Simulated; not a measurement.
# CO on Ir(111), fcc start, 2x2 cell: work function, bands and core levels

Aim: how the adsorbate changes the work function, the valence spectrum and the core levels in CO on Ir(111), fcc start, 2x2 cell.

Calculated with an electronic-structure code; DFT, PBE, plane-wave PAW, scalar-relativistic; PAW set soft_1, in the first sound run; inputs show where later runs differ.

## (1) The structure

The cell holds 4 atoms: 4 Ir. Its edges and angles: a = 2.737 Å, b = 2.737 Å, c = 21.703 Å, α = 90.0°, β = 90.0°, γ = 60.0°. It derives from Ir. Vacuum lies along c.

## (2) The clean face

The clean face is the reference for what the added atoms change.

Input file input.yaml:

```yaml
crystal:
  lattice:
    - [2.7365032432, 0.0, 0.0]
    - [1.3682516216, 2.3698813261, 0.0]
    - [0.0, 0.0, 21.7030366253]
  atoms:
    - { symbol: Ir, position: [0.0, 0.0, 0.654426239] }
    - { symbol: Ir, position: [0.666666667, 0.666666667, 0.551475413] }
    - { symbol: Ir, position: [0.333333333, 0.333333333, 0.448524587] }
    - { symbol: Ir, position: [0.0, 0.0, 0.345573761] }
kpoints:
  mp_grid: { grid: [18, 18, 1] }
scf:
  occupations: { method: fermi_dirac, width: 0.05 }
  n_extra_bands: 12
hamiltonian:
  xc: pbe
  pseudopotentials: { kind: paw, paw: { folder: soft_1 } }
output:
  forces: true
  write_potential: true
  volumetric_format: []
  dos:
    projected: true
    de: 0.05
    e_range: [-30, 12]
    method: { smearing: { sigma: 0.1, scheme: gaussian } }
efield:
  axis: 3
  dipole_correction: true
relax:
  f_tol: 0.03
  max_steps: 50
  constraints: [{ sites: [2, 3] }]
```

Run with:

```sh
$ dft run input.yaml --threads 8 --pin off --max-ram 40960MiB --backend cuda --events-out ev --progress --plain --runs-dir out
```

Numbers of over 12 decimals in the logs are rounded to 6 here.

The log of the run:

```text
The last accepted step is kept in <dir> (removed where the run ends without a failure and the disk answers)
scf.n_extra_bands = 12 over 34 filled bands (N_el = 68.0): the run solves 46 bands
Engine: dft, aarch64-unknown-linux-gnu
Pseudopotentials: kind: paw
Pseudopotential: Ir, paw, valence charge 17, recommended cutoff 420 eV (normal), soft_1/Ir.paw
Functional definition: PBE
  parameter kappa = 0.804
  parameter beta = 0.066725
  exchange = pbe_x(kappa = kappa, mu = beta*pi^2/3)
  correlation = pbe_c(beta = beta)
[...]
Crystal: 4 atoms, lattice volume = 140.748 Å³
Basis set: ecut = 420 eV, 2743 PW (Γ), exchange–correlation on 40×40×300 points (8 copies of the dense FFT grid, shifted against one another)
Bands: 46, of which v1, the nominal top of the filled ones, is band 34 counted from 1 (33 counted from 0)
Symmetry: 6 space group operations
k-points: 37 of 324 (time reversal used)
Non-local potential: Ir, projectors of the file, l = 0: 3, l = 1: 2, l = 2: 2, l = 3: 1
PAW form: soft (Blöchl's): semilocal exchange-correlation on the pseudo side does not see the compensation charge
PAW one-centre angular grid: Ir, 590 points (default); XC on 64 Gauss nodes
Initial density: superposition of atomic densities (neutral atoms: chi_scale 0, normalization atom)
Initial wavefunctions: pseudopotential atomic-orbital guess
[...]
Functional: x = pbe(κ = 0.804, μ = 0.219515), c = pbe(β = 0.066725)
iter 1 solved again at ethr=2.62e-3 eV; its pass at ethr=3.10e-3 eV (dr2=1.78e0 eV) is discarded
SCF iter   1: F=—  HF=-47745.945441 eV  |F-HF|=—  |Δ(HF+E_count)|=         —  Δρ=3.22e-2  dr2=1.79e0  ethr=2.62e-3  p=0.000 e·Å  D=3.33e-13 V/Å  ΔV_dip=-0.00 eV  dr2_dipole=2.85e-9  V_vac-E_F(+/−)=6.54/6.54 eV  ⟨swp⟩=2.0  Hψ=10442  notcnv=0
efield: sawtooth ramp at fractional position 0.9500 (placed from the atoms, in the widest stretch of the axis that holds none; the zero of the levels goes with the place), width 0.1000; the density the first Hamiltonian is built on has a dipole p = 0.000 e·Å; the dipole correction subtracts the counter field D = 3.33e-13 V/Å, which shifts the + side's vacuum level by -0.00 eV against the − side's; the planar-averaged density in the ramp window peaks in size at 8.8e-7 e/Å³
preconditioner: auto → LDOS  [metal: Δε(μ)=0.026 eV  Ē_g=8.991 eV  σ=0.050 eV  W_gap=0.13  n_scr=16 (ndim 8)  ℏωp=18.8 eV  f_vac=0.521  D(μ)=4.60/eV (n_scr^D=16)  β→1.0]
SCF iter   2: F=—  HF=-47746.014539 eV  |F-HF|=—  |Δ(HF+E_count)|=   6.91e-2  Δρ=2.68e-2  dr2=1.91e0  ethr=2.62e-3  p=-0.000 e·Å  D=-2.75e-5 V/Å  ΔV_dip=0.00 eV  dr2_dipole=2.10e-8  V_vac-E_F(+/−)=5.19/5.19 eV  ⟨swp⟩=3.7  Hψ=4745  notcnv=0  defer=77
[...]
SCF iter   7: F=-47745.500454 eV  HF=-47745.500454 eV  |F-HF|=5.82e-8  |Δ(HF+E_count)|=   4.33e-5  Δρ=4.25e-5  dr2=4.79e-6  ethr=3.31e-8  p=0.000 e·Å  D=2.45e-7 V/Å  ΔV_dip=-0.00 eV  dr2_dipole=9.85e-12  V_vac-E_F(+/−)=5.51/5.51 eV  ⟨swp⟩=20.8  Hψ=18362  notcnv=0
SCF 1 converged in 7 iterations: F = -47745.500454 eV  dr2 = 4.79e-6
  greatest PAW one-centre occupation: 1.000 electrons in one spin orbital (limit 2), on the Ir atom at site 2 (counted from 0), in its partial waves of l = 0
relax step   1: F+E_penalty+E_count = -47745.50045448 eV  Δ(F+E_penalty+E_count) = +0.000e0 eV  max|allowed force component| = 4.423e-1 eV/Å  Δτ_max = 0.0000 Å  (7 SCF iters, dr2 threshold 2.25e-5 eV, accepted)
[...]
iter 1 solved again at ethr=2.08e-3 eV; its pass at ethr=3.10e-3 eV (dr2=1.41e0 eV) is discarded
SCF iter   1: F=—  HF=-47745.498567 eV  |F-HF|=—  |Δ(HF+E_count)|=         —  Δρ=1.20e-2  dr2=1.40e0  ethr=2.08e-3  p=0.000 e·Å  D=2.92e-7 V/Å  ΔV_dip=-0.00 eV  dr2_dipole=6.69e-1  V_vac-E_F(+/−)=5.49/5.49 eV  ⟨swp⟩=1.2  Hψ=6968  notcnv=0  defer=42
efield: sawtooth ramp at fractional position 0.9500 (handed on by an earlier solve), width 0.1000; the density the first Hamiltonian is built on has a dipole p = 0.000 e·Å; the dipole correction subtracts the counter field D = 2.92e-7 V/Å, which shifts the + side's vacuum level by -0.00 eV against the − side's; the planar-averaged density in the ramp window peaks in size at 4.8e-6 e/Å³
[...]
SCF 2 converged in 6 iterations: F = -47745.469826 eV  dr2 = 9.12e-6
[...]
relax step   2: F+E_penalty+E_count = -47745.46982553 eV  Δ(F+E_penalty+E_count) = +3.063e-2 eV  max|allowed force component| = 9.028e-1 eV/Å  Δτ_max = 0.1948 Å  (6 SCF iters, dr2 threshold 1.22e-5 eV, rejected (line search))
[...]
SCF 3 converged in 8 iterations: F = -47745.516867 eV  dr2 = 3.88e-8
relax step   3: F+E_penalty+E_count = -47745.51686712 eV  Δ(F+E_penalty+E_count) = -1.641e-2 eV  max|allowed force component| = 4.643e-2 eV/Å  Δτ_max = 0.0817 Å  (8 SCF iters, accepted)
[...]
SCF 4 converged in 5 iterations: F = -47745.516983 eV  dr2 = 7.53e-8
relax step   4: F+E_penalty+E_count = -47745.51698335 eV  Δ(F+E_penalty+E_count) = -1.162e-4 eV  max|allowed force component| = 5.029e-3 eV/Å  Δτ_max = 0.0059 Å  (5 SCF iters, accepted)
[...]
SCF converged after 5 iterations
Free energy (F): -47745.516983 eV
Harris-Foulkes:  -47745.516983 eV  (|F-HF|=1.72e-8)
Internal energy: -47745.480452 eV  (E = F + TS)
E sigma→0 (E₀):  -47745.498718 eV
Entropy (-TS):   -0.036532 eV (-9.133 meV/atom)
Fermi energy:    7.055951 eV
Dipole field:    D = 0.001014 V/Å  (p = 0.000789 e·Å, saw-weighted, corrected)
Work function:   Φ+ = 5.4822 eV   Φ− = 5.5042 eV
Levels:          The Fermi level and band energies are counted from a zero that moves with the ramp; work functions are not
--- Per-component energies (eV) ---
  E_band       = -1579.831517
  E_kinetic    = 2152.587361
  E_local      = -88832.108194  (includes V_loc(G=0)·N_el)
  E_nonlocal   = 759.738038
  E_hartree    = 43241.618977
  E_xc         = -917.114173
  E_vxc        = -1021.445909  (∫ρ·V_xc dr)
  E_paw        = -37060.313896  (= ΣΔE_a)
  E_vpaw       = -1121.837508  (= ΣTr[D̂ρ^β])
  E_aug_tail   = 0.001425  (compensation charges beyond the density's cutoff)
  E_efield     = 0.000000  (sawtooth field / dipole correction)
  E_vefield    = 0.001938  (∫n·V_field dr)
  E_ewald      = 32910.110010
  E_smearing   = -0.036532  (= −TS)
  E_closure    = 0.000000  (closes the sum)
  Σ components = -47745.516983   (vs F -47745.516983, Δ=0.00e0)
--- Forces (eV/Å), atoms counted from 1 ---
  atom   1  Ir    -0.00000000     0.00000000     0.00239168
  atom   2  Ir    -0.00000000     0.00000000    -0.00502946
  atom   3  Ir    -0.00000000     0.00000000    -0.36962303
  atom   4  Ir     0.00000000    -0.00000000     0.37224675
  max |Σ_I F_I| component: 1.41e-5 eV/Å
--- Band table (eV; the first three rows and the last of 37) ---
  k-point 0: bands = [... 30 lower, 4.2232, 5.8535, 5.8535, 6.2097, 6.2097, 6.3953, 7.1369, 7.1369, ... 8 higher]
  k-point 1: bands = [... 30 lower, 4.3113, 5.7359, 5.7649, 6.0119, 6.2469, 6.3251, 6.7263, 7.1360, ... 8 higher]
  k-point 2: bands = [... 30 lower, 4.5674, 5.4788, 5.5355, 5.6234, 6.0069, 6.2816, 6.7583, 7.1348, ... 8 higher]
  k-point 36: bands = [... 30 lower, 5.7504, 5.7985, 6.8732, 7.3539, 7.4629, 7.4671, 12.4661, 12.5735, ... 8 higher]
--- Relaxed structure (4 steps of the walk, 3 accepted, 0 SCFs on fresh bases) ---
  F+E_penalty+E_count = -47745.51698335 eV   max|allowed force component| = 5.029e-3 eV/Å
  atoms:
    - { symbol: Ir, position: [0, 0, 0.650933] }
    - { symbol: Ir, position: [0.666667, 0.666667, 0.549789] }
    - { symbol: Ir, position: [0.333333, 0.333333, 0.448525] }
    - { symbol: Ir, position: [0.0, 0.0, 0.345574] }
```

It took 3.1 s on 1 × NVIDIA GB200 with 8 threads of Arm Neoverse V2, shared host; peak memory 1.2 GiB.

Relaxation path:

| step | energy less that of the first step (eV) | largest force component (eV/Å) |
| --- | --- | --- |
| 1 | 0.0000 | 0.4423 |
| 2 | 0.0306 | 0.9028 |
| 3 | -0.0164 | 0.0464 |
| 4 | -0.0165 | 0.0050 |

Relaxation step 2 was tried and not accepted.

Forces are held to the 6 operations that the run works with; a distortion that breaks them can't arise in this run.

The atoms that moved most (Å):

| atom | dx | dy | dz | length |
| --- | --- | --- | --- | --- |
| Ir1 | 0.000 | 0.000 | -0.076 | 0.076 |
| Ir2 | 0.000 | 0.000 | -0.037 | 0.037 |

This step gave:

| Quantity | Value |
| --- | --- |
| free energy | -47745.5170 eV |
| energy at zero smearing | -47745.4987 eV |
| smearing term TS | 0.03653 eV |
| Fermi energy | 7.056 eV |
| symmetry operations | 6 |
| zero of energy | Fermi level |
| share of occupied states in no projected shell | 0.0215 of the occupied states in the window |
| DOS at the Fermi level | 4.482 states/eV/cell |
| work function, upper face | 5.482 eV |
| work function, lower face | 5.505 eV |

The planar mean, electrostatic potential oscillates, so the rows of the table below give means over windows of 1 Å about each position, cut where the curve ends. Its maxima inside the range that stand out by 2 % of the span (Å: eV): 8.5: -1.65, 10.9: -2.15, 13.0: -1.93. Its minima: 7.5: -24.8, 9.7: -25.2, 11.9: -25.1, 14.2: -24.7.

From the Fermi level. Table of planar mean, electrostatic potential by z; means over each step:

| z (Å) | planar mean, electrostatic potential (eV) |
| --- | --- |
| 0 | 5.50 |
| 1 | 5.50 |
| 2 | 5.50 |
| 3 | 5.50 |
| 4 | 5.50 |
| 5 | 5.39 |
| 6 | 3.65 |
| 7 | -13.9 |
| 8 | -14.4 |
| 9 | -9.71 |
| 10 | -19.6 |
| 11 | -6.93 |
| 12 | -21.6 |
| 13 | -5.86 |
| 14 | -20.7 |
| 15 | -4.78 |
| 16 | 4.81 |
| 17 | 5.44 |
| 18 | 5.48 |
| 19 | 5.48 |
| 20 | 5.48 |
| 21 | 5.49 |

Recipe: projected DOS times atomic cross section and asymmetry factor (linear light, 30° from the polarisation), occupied states only, Fermi edge at 300 K, a Lorentzian width of 0.05 eV growing by 0.08 eV per eV of binding energy, and a resolution of 0.15 eV. Each atom is damped by exp[−depth/(λ cos θ)], θ = 45° from the normal, λ from the universal curve. Curves are cut 10 eV under the photon energy, above any shell that the free atom's threshold puts out of reach, or at the lower edge of the window: 11.2 eV at 21.2 eV, 12.1 eV at 60 eV, 12.1 eV at 1486.7 eV, 12.1 eV at 8047.8 eV and 12.1 eV at 9251.7 eV. Matrix elements of the solid and inelastic losses aren't modelled, nor non-dipole terms, which matter above 3 keV.

Share of each shell in the spectrum's area (%), by photon energy:

| shell | 21.2 eV | 60 eV | 1486.7 eV | 8047.8 eV | 9251.7 eV |
| --- | --- | --- | --- | --- | --- |
| Ir 6s | 0.2 | 0.1 | 2.0 | 6.9 | 8.2 |
| Ir 5d | 99.3 | 99.8 | 97.9 | 92.6 | 91.3 |

At the Fermi level the DOS is 4.48 states/eV a cell, and on the broadened curves Ir 5d holds 94 % of the total there.

## (3) Relaxing the atoms

System of this step: Ir16CO. The cell holds 18 atoms: 1 O, 1 C and 16 Ir. Its edges and angles: a = 5.473 Å, b = 5.473 Å, c = 24.013 Å, α = 90.0°, β = 90.0°, γ = 60.0°. It derives from Ir. How the cell was made: adsorbate; added: CO; site: fcc; coverage 0.25 monolayer; cell: 2x2; on one face. Regions: ad, 2 atoms (1 O and 1 C); L1, 4 atoms (4 Ir); L2, 4 atoms (4 Ir); L3, 4 atoms (4 Ir); rest, 4 atoms (4 Ir). Vacuum lies along c.

The cut or typed positions aren't at rest, and spectra shift with geometry, so the relaxation comes first. 8 atoms are held to stand for the bulk. A dipole correction cancels the field between unlike faces.

Input file input.yaml:

```yaml
crystal:
  lattice:
    - [5.4730064864, 0.0, 0.0]
    - [2.7365032432, 4.7397626523, 0.0]
    - [0.0, 0.0, 24.0130366253]
  atoms:
    - { symbol: O, position: [0.16865414, 0.166666667, 0.687669656] }
    - { symbol: C, position: [0.169953741, 0.166666667, 0.639362562] }
    - { symbol: Ir, position: [0.0, 0.0, 0.591471909] }
    - { symbol: Ir, position: [0.5, 0.0, 0.591471909] }
    - { symbol: Ir, position: [0.0, 0.5, 0.591471909] }
    - { symbol: Ir, position: [0.5, 0.5, 0.591471909] }
    - { symbol: Ir, position: [0.833333333, 0.333333333, 0.498424721] }
    - { symbol: Ir, position: [0.333333333, 0.333333333, 0.498424721] }
    - { symbol: Ir, position: [0.833333333, 0.833333333, 0.498424721] }
    - { symbol: Ir, position: [0.333333333, 0.833333333, 0.498424721] }
    - { symbol: Ir, position: [0.166666667, 0.166666667, 0.405377533] }
    - { symbol: Ir, position: [0.666666667, 0.166666667, 0.405377533] }
    - { symbol: Ir, position: [0.166666667, 0.666666667, 0.405377533] }
    - { symbol: Ir, position: [0.666666667, 0.666666667, 0.405377533] }
    - { symbol: Ir, position: [0.0, 0.0, 0.312330344] }
    - { symbol: Ir, position: [0.5, 0.0, 0.312330344] }
    - { symbol: Ir, position: [0.0, 0.5, 0.312330344] }
    - { symbol: Ir, position: [0.5, 0.5, 0.312330344] }
kpoints:
  mp_grid: { grid: [6, 6, 1] }
scf:
  occupations: { method: fermi_dirac, width: 0.05 }
  n_extra_bands: 14
hamiltonian:
  xc: pbe
  pseudopotentials: { kind: paw, paw: { folder: soft_1 } }
output:
  forces: true
  write_potential: true
  volumetric_format: []
efield:
  axis: 3
  dipole_correction: true
relax:
  f_tol: 0.03
  max_steps: 45
  constraints: [{ sites: [10, 11, 12, 13, 14, 15, 16, 17] }]
```

The log of the run:

```text
[...]
concurrent solve slots: 7 of 8 are kept, ahead of what memory takes: no pass of the eigensolver takes more rounds on 7
[...]
Crystal: 18 atoms, lattice volume = 622.916 Å³
Basis set: ecut = 420 eV, 12075 PW (Γ), exchange–correlation on 80×80×324 points (8 copies of the dense FFT grid, shifted against one another)
Bands: 155, of which v1, the nominal top of the filled ones, is band 141 counted from 1 (140 counted from 0)
Symmetry: 1 space group operations
[...]
k-points: 20 of 36 (time reversal used)
[...]
SCF iter   1: F=—  HF=-191802.504937 eV  |F-HF|=—  |Δ(HF+E_count)|=         —  Δρ=4.53e-2  dr2=2.18e1  ethr=3.10e-3  p=0.000 e·Å  D=1.13e-7 V/Å  ΔV_dip=-0.00 eV  dr2_dipole=5.58e0  V_vac-E_F(+/−)=6.61/6.61 eV  ⟨swp⟩=8.0  Hψ=13642  notcnv=0
[...]
SCF iter   2: F=—  HF=-191801.000582 eV  |F-HF|=—  |Δ(HF+E_count)|=    1.50e0  Δρ=2.51e-2  dr2=8.00e0  ethr=3.10e-3  p=-0.041 e·Å  D=-1.20e-2 V/Å  ΔV_dip=0.29 eV  dr2_dipole=3.63e-1  V_vac-E_F(+/−)=5.50/5.21 eV  ⟨swp⟩=3.0  Hψ=8215  notcnv=0
[...]
SCF iter   8: F=-191799.296976 eV  HF=-191799.296969 eV  |F-HF|=6.59e-6  |Δ(HF+E_count)|=   2.99e-5  Δρ=4.46e-5  dr2=1.64e-5  ethr=7.98e-9  p=-0.119 e·Å  D=-3.45e-2 V/Å  ΔV_dip=0.83 eV  dr2_dipole=1.31e-7  V_vac-E_F(+/−)=6.31/5.48 eV  ⟨swp⟩=12.2  Hψ=34695  notcnv=0
SCF 1 converged in 8 iterations: F = -191799.296976 eV  dr2 = 1.64e-5
[...]
relax step   1: F+E_penalty+E_count = -191799.29697570 eV  Δ(F+E_penalty+E_count) = +0.000e0 eV  max|allowed force component| = 4.943e0 eV/Å  Δτ_max = 0.0000 Å  (8 SCF iters, dr2 threshold 2.25e-5 eV, accepted)
[...]
SCF 2 converged in 6 iterations: F = -191799.940781 eV  dr2 = 8.93e-5
[...]
SCF 4 converged in 5 iterations: F = -191800.165119 eV  dr2 = 2.41e-5
[...]
SCF 6 converged in 4 iterations: F = -191800.171471 eV  dr2 = 2.98e-8
[...]
SCF 8 converged in 4 iterations: F = -191800.171617 eV  dr2 = 4.40e-8
[...]
SCF 10 converged in 6 iterations: F = -191800.171684 eV  dr2 = 3.28e-8
[...]
SCF 12 converged in 5 iterations: F = -191800.172071 eV  dr2 = 3.89e-7
[...]
SCF 14 converged in 6 iterations: F = -191800.175061 eV  dr2 = 2.10e-6
[...]
SCF 16 converged in 6 iterations: F = -191800.211681 eV  dr2 = 1.27e-5
[...]
SCF 18 converged in 6 iterations: F = -191800.201892 eV  dr2 = 7.93e-6
[...]
SCF 20 converged in 5 iterations: F = -191800.265059 eV  dr2 = 4.00e-6
[...]
SCF 22 converged in 5 iterations: F = -191800.267901 eV  dr2 = 2.71e-6
[...]
SCF 24 converged in 6 iterations: F = -191800.270702 eV  dr2 = 2.98e-8
[...]
--- Relaxed structure (24 steps of the walk, 22 accepted, 0 SCFs on fresh bases) ---
  F+E_penalty+E_count = -191800.27070210 eV   max|allowed force component| = 3.685e-3 eV/Å
  atoms:
    - { symbol: O, position: [0.257468, 0.257457, 0.704014] }
    - { symbol: C, position: [0.253321, 0.253311, 0.654933] }
    - { symbol: Ir, position: [-0.00563682, -0.00559124, 0.587209] }
    - { symbol: Ir, position: [0.499788, -0.00564169, 0.592166] }
    - { symbol: Ir, position: [-0.00570714, 0.499832, 0.592168] }
    - { symbol: Ir, position: [0.503000, 0.503064, 0.588242] }
    - { symbol: Ir, position: [0.833366, 0.332894, 0.496755] }
    - { symbol: Ir, position: [0.333181, 0.333231, 0.497310] }
    - { symbol: Ir, position: [0.834689, 0.834757, 0.496300] }
    - { symbol: Ir, position: [0.332831, 0.833414, 0.496753] }
    - { symbol: Ir, position: [0.166666667, 0.166667, 0.405378] }
    - { symbol: Ir, position: [0.666667, 0.166667, 0.405378] }
    - { symbol: Ir, position: [0.166666667, 0.666667, 0.405378] }
    - { symbol: Ir, position: [0.666667, 0.666667, 0.405378] }
    - { symbol: Ir, position: [0.0, 0.0, 0.312330] }
    - { symbol: Ir, position: [0.500000, 0.0, 0.312330] }
    - { symbol: Ir, position: [0.0, 0.500000, 0.312330] }
    - { symbol: Ir, position: [0.5, 0.500000, 0.312330] }
```

The job ended after 25 s (1 × NVIDIA GB200 with 8 threads; peak memory 1.4 GiB).

The steps of the relaxation (22 of 24):

| step | energy less that of the first step (eV) | largest force component (eV/Å) |
| --- | --- | --- |
| 1 | 0.0000 | 4.9428 |
| 2 | -0.6438 | 1.5286 |
| 3 | -0.8428 | 1.2092 |
| 4 | -0.8681 | 0.9386 |
| 5 | -0.8745 | 0.0564 |
| 6 | -0.8745 | 0.0577 |
| 8 | -0.8746 | 0.0061 |
| 9 | -0.8746 | 0.0065 |
| 10 | -0.8747 | 0.0198 |
| 11 | -0.8748 | 0.0317 |
| 12 | -0.8751 | 0.0494 |
| 13 | -0.8759 | 0.0740 |
| 14 | -0.8781 | 0.3610 |
| 15 | -0.8857 | 0.4343 |
| 16 | -0.9147 | 0.9927 |
| 17 | -0.9508 | 0.4323 |
| 19 | -0.9622 | 0.2422 |
| 20 | -0.9681 | 0.1815 |
| 21 | -0.9715 | 0.2072 |
| 22 | -0.9709 | 0.3453 |
| 23 | -0.9734 | 0.0392 |
| 24 | -0.9737 | 0.0037 |

Relaxation steps 18, 22 were tried and not accepted.

The atoms that moved most (Å):

| atom | dx | dy | dz | length |
| --- | --- | --- | --- | --- |
| O1 | 0.735 | 0.430 | 0.392 | 0.937 |
| C2 | 0.693 | 0.411 | 0.374 | 0.888 |
| Ir3 | -0.046 | -0.027 | -0.102 | 0.115 |
| Ir6 | 0.025 | 0.015 | -0.078 | 0.083 |
| Ir9 | 0.011 | 0.007 | -0.051 | 0.053 |
| Ir10 | -0.003 | 0.000 | -0.040 | 0.040 |
| Ir7 | -0.001 | -0.002 | -0.040 | 0.040 |
| Ir5 | -0.032 | -0.001 | 0.017 | 0.036 |

Numbers from this step:

```yaml
free_energy: -191800.2707 eV
energy_at_zero_smearing: -191800.1967 eV
smearing_term_ts: 0.1479 eV
fermi_energy: 5.904 eV
symmetry_operations: 1
work_function_upper_face: 6.383 eV
work_function_lower_face: 5.484 eV
```

The relaxation ends 54 meV an atom lower, with a largest force component of 0.0037 eV/Å on the free atoms. Between step 2 and this run (18 atoms) the value for the work function, upper face moves from 5.48 eV to 6.38 eV (+16 %).

(Part 1 of 3 ends here.)

[Logs are printed without paths, hosts, clocks, repeated set-up lines and the standing remarks that a program may print on its own settings, such as how far it seeks lower states.]

[Hosts, paths, dates, database ids (printed as entryN), source tags and the programs' standing remarks are cut or masked in the printed files.]

[Maps of the electrostatic potential energy from the program leave out the sawtooth potential of an applied field or a dipole correction, so their vacuum need not be flat; work functions include it.]
